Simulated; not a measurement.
# What other settings do to the phonons of HfTe2 (model cell, started as fluorite), part 2 of 2

Wanted: the effect of changed and faulty phonon settings on HfTe2 (model cell, started as fluorite).

DFT PBEsol, scalar-relativistic, plane waves, PAW; PAW set soft_1.

So far, highest frequency on the path or at a solved wavevector (cm⁻¹): step 3 (response at finite wavevector) 145.

The structure was built from a prototype and need not be the compound's stable phase.

## Step 5: Test: Fermi-Dirac smearing 0.25 eV

The change under test: Fermi-Dirac smearing 0.25 eV. Smearing changes how the states near the Fermi level or the gap screen a displacement. Against the base run the input also has a 2×2×2 q mesh.

This step: DFT PBEsol, scalar-relativistic, plane waves, PAW; PAW set soft_1.

input.yaml reads:

```yaml
crystal:
  lattice:
    - [0.0, 3.4941924676, 3.4941924676]
    - [3.4941924676, 0.0, 3.4941924676]
    - [3.4941924676, 3.4941924676, 0.0]
  atoms:
    - { symbol: Hf, position: [0.0, 0.0, 0.0] }
    - { symbol: Te, position: [0.25, 0.25, 0.25] }
    - { symbol: Te, position: [0.75, 0.75, 0.75] }
kpoints:
  mp_grid: { grid: [12, 12, 12] }
hamiltonian:
  xc: pbesol
  pseudopotentials: { kind: paw, paw: { folder: soft_1 }, xc_functional: pbe }
scf:
  occupations: { method: fermi_dirac, width: 0.25 }
output:
  eigenvalues: true
phonons:
  method: dfpt
  qmesh: [2, 2, 2]
  temperatures: { t_max: 1000, t_step: 50 }
  qpath:
    path:
      - [[0.0, 0.0, 0.0], [0.5, 0.0, 0.5], [0.625, 0.25, 0.625]]
      - [[0.375, 0.375, 0.75], [0.0, 0.0, 0.0], [0.5, 0.5, 0.5], [0.5, 0.25, 0.75], [0.5, 0.0, 0.5]]
    npoints: 10
```

On the command line:

```console
> dft run input.yaml --threads 4 --pin off --max-ram 10240MiB --backend cpu --events-out ev --progress --plain --runs-dir out
```

Numbers of over 12 decimals in the logs are rounded to 6 here.

The program printed:

```text
Warning: phonons: the dynamical matrix that this run interpolates holds no multipole term above the dipole-dipole one, and a site of this crystal is no centre of inversion, so its interpolated transverse optical and acoustic branches and sound speeds can stay off near Gamma, and the density of states and the thermodynamics with them. What a run solves at a wave vector of phonons.qpoints, Gamma apart, where the deck admits one, is free of this, and under fd what a larger phonons.supercell samples
band count auto-derived: 37 (N_el = 58.0; filled up to band 29; 35 by the electrons, moments and atoms)
Engine: dft, aarch64-unknown-linux-gnu
Pseudopotentials: kind: paw
Pseudopotential: Hf, paw, valence charge 26, recommended cutoff 420 eV (normal), soft_1/Hf.paw
Pseudopotential: Te, paw, valence charge 16, recommended cutoff 420 eV (normal), soft_1/Te.paw
Functional definition: PBEsol
  exchange = pbesol_x
  correlation = pbesol_c
Crystal: 3 atoms, lattice volume = 85.324 Å³
Basis set: ecut = 420 eV, 1687 PW (Γ), exchange–correlation on 72×72×72 points (8 copies of the dense FFT grid, shifted against one another)
Bands: 37, of which v1, the nominal top of the filled ones, is band 29 counted from 1 (28 counted from 0)
Symmetry: 48 space group operations
k-points: 72 of 1728
Non-local potential: Hf, projectors of the file, l = 0: 3, l = 1: 2, l = 2: 2, l = 3: 3
Non-local potential: Te, projectors of the file, l = 0: 2, l = 1: 2, l = 2: 2, l = 3: 1
PAW form: soft (Blöchl's): semilocal exchange-correlation on the pseudo side does not see the compensation charge
PAW frozen core: Hf, regenerated for the run's functional, and the local potential with it (the file was generated under x = pbe(κ = 0.804, μ = 0.219515), c = pbe(β = 0.066725))
PAW frozen core: Te, regenerated for the run's functional, and the local potential with it (the file was generated under x = pbe(κ = 0.804, μ = 0.219515), c = pbe(β = 0.066725))
PAW one-centre angular grid: Hf, 590 points (default); XC on 64 Gauss nodes
PAW one-centre angular grid: Te, 590 points (default); XC on 64 Gauss nodes
Initial density: superposition of atomic densities (chi_scale 0.1, normalization cell, long waves kept (reshape's long-wave potential 0.00 eV rms))
Initial wavefunctions: pseudopotential atomic-orbital guess
Functional: x = pbesol(κ = 0.804, μ = 0.123457), c = pbesol(β = 0.046)
SCF iter   1: F=—  HF=-29406.158055 eV  |F-HF|=—  |Δ(HF+E_count)|=         —  Δρ=8.11e-2  dr2=1.45e1  ethr=3.10e-3  ⟨swp⟩=6.5  Hψ=10456  notcnv=0
preconditioner: auto → LDOS  [metal: Δε(μ)=0.020 eV  Ē_g=13.704 eV  σ=0.250 eV  W_gap=0.02  n_scr=26 (ndim 8)  ℏωp=22.0 eV  f_vac=0.048  D(μ)=3.65/eV (n_scr^D=26)  β→1.0]
SCF iter   2: F=—  HF=-29403.925946 eV  |F-HF|=—  |Δ(HF+E_count)|=    2.23e0  Δρ=3.90e-2  dr2=1.30e0  ethr=3.10e-3  ⟨swp⟩=3.8  Hψ=6483  notcnv=0
SCF iter   3: F=—  HF=-29403.562136 eV  |F-HF|=—  |Δ(HF+E_count)|=   3.64e-1  Δρ=8.46e-3  dr2=3.78e-2  ethr=2.24e-3  ⟨swp⟩=2.4  Hψ=5501  notcnv=0
SCF iter   4: F=—  HF=-29403.480321 eV  |F-HF|=—  |Δ(HF+E_count)|=   8.18e-2  Δρ=4.20e-3  dr2=9.24e-3  ethr=6.51e-5  ⟨swp⟩=3.0  Hψ=5402  notcnv=0
SCF iter   5: F=—  HF=-29403.477997 eV  |F-HF|=—  |Δ(HF+E_count)|=   2.32e-3  Δρ=1.12e-3  dr2=1.12e-3  ethr=1.59e-5  ⟨swp⟩=2.0  Hψ=4458  notcnv=0
SCF iter   6: F=—  HF=-29403.477931 eV  |F-HF|=—  |Δ(HF+E_count)|=   6.64e-5  Δρ=2.08e-4  dr2=5.34e-5  ethr=1.92e-6  ⟨swp⟩=2.2  Hψ=4636  notcnv=0
SCF iter   7: F=—  HF=-29403.477940 eV  |F-HF|=—  |Δ(HF+E_count)|=   9.07e-6  Δρ=2.26e-5  dr2=4.00e-7  ethr=9.22e-8  ⟨swp⟩=2.0  Hψ=3303  notcnv=0
SCF iter   8: F=—  HF=-29403.477940 eV  |F-HF|=—  |Δ(HF+E_count)|=   4.73e-7  Δρ=3.34e-6  dr2=5.28e-9  ethr=6.90e-10  ⟨swp⟩=2.0  Hψ=4937  notcnv=0
SCF iter   9: F=—  HF=-29403.477940 eV  |F-HF|=—  |Δ(HF+E_count)|=   7.38e-9  Δρ=5.79e-7  dr2=3.10e-10  ethr=9.11e-12  ⟨swp⟩=2.7  Hψ=5129  notcnv=0
SCF iter  10: F=-29403.477940 eV  HF=-29403.477940 eV  |F-HF|=0.00e0  |Δ(HF+E_count)|=  2.22e-10  Δρ=4.62e-8  dr2=1.79e-12  ethr=1.00e-12  ⟨swp⟩=6.0  Hψ=15482  notcnv=0
SCF 1 converged in 10 iterations: F = -29403.477940 eV  dr2 = 1.79e-12
[...]
eigensolver tolerance schedule: the retry pair's looser diagonalisation over-reported the residual by 934648.41 of it (diagonalisation noise at an unbounded share of the residual, at the tolerance the schedule requests for it); recorded, not acted on — ethr = c·dr2/N_el stays at c = 1.0e-1
[...]
SCF 2 converged in 5 iterations: F = -29403.477940 eV  dr2 = 8.45e-12
phonons: the bands overlap, so this run is a metal and interpolates without the dipole-dipole term. If the crystal is really an insulator or semiconductor, its LO-TO splitting is missing
NSCF: frozen V_eff on 72 k-points
WARN: eigensolver did not converge (k=12): 1 band(s) unlocked after 20 sweeps at ethr=1.34e-12 eV (storage-precision floor; scheduled 1.00e-12 eV) (lowest unlocked band 36, counted from 0; max residual 4.94e-6 eV among the unlocked bands, 4.94e-6 eV over every band; other slots of this pass that fall short are told together in one closing line; warning suppressed until the next SCF loop or pass starts)
WARN: eigensolver did not converge in 7 slots of this pass, the one above among them; of largest residual over every band (k=30): 1 band(s) unlocked (lowest unlocked band 36, counted from 0; max residual 6.28e-5 eV among the unlocked bands, 6.28e-5 eV over every band); of lowest unlocked band (k=12): band 36
NSCF: frozen V_eff on 163 k-points
DFPT response loops at q = (0, 0, 0) (fractional): preconditioner auto → Kerker (q_TF=auto, 2.558 Å⁻¹) (partly filled bands, converged f_vac=0.072); β = 1.00, the filter's whole step (`scf.mixing.beta` (0.50) is not read by the response loops under this deck's `scf.mixing.preconditioner`; to damp them name `kerker` or `kerker_dos`, under which they read `scf.mixing.beta`, and type it under 1.00, their step now; both keys bind the ground state too); Broyden in place of MSR1
NSCF: frozen V_eff on 952 k-points
DFPT response loops at q = (0, 0, -0.5) (fractional): mixed as the last ones told, above
NSCF: frozen V_eff on 560 k-points
DFPT response loops at q = (0, -0.5, -0.5) (fractional): mixed as the last ones told, above
```

Run time: 2.8 min. Hardware: 4 threads of Arm Neoverse V1, shared host; peak memory 3.5 GiB.

The run was cut off at the time limit after its SCF cycle had converged; no result of it is taken.

The program's message: “Warning:”

## Step 6: What came out

```yaml
highest_optical_mode_at_the_zone_centre_no_lo_to_term_base: 121 cm⁻¹
lowest_optical_zone_centre_mode_base: 101 cm⁻¹
```

In words: With finite displacements in a 5×5×5 supercell the run was refused at the start: a supercell that doesn't divide the k mesh. With Fermi-Dirac smearing 0.25 eV the run was stopped at its time limit after 166 s, which says nothing on the setting. The base run itself has imaginary modes: it ran to its end, but the structure is not a minimum. With no gap, or one that is small against the smearing, the frequencies hang on the k mesh and the smearing, most of all near Kohn anomalies. Spin-orbit coupling is left out, which can matter for the heavy elements here. The PAW files were made for PBE and serve the other functionals too. The starting cell was built on a prototype and not taken from a measurement, so the phase need not exist. These are harmonic frequencies at zero temperature: anharmonic shifts, linewidths and thermal expansion are left out.

[Logs are printed without paths, hosts, clocks, repeated set-up lines and the standing remarks that a program may print on its own settings, such as how far it seeks lower states.]

[Hosts, paths, dates, database ids (printed as entryN), source tags and the programs' standing remarks are cut or masked in the printed files.]
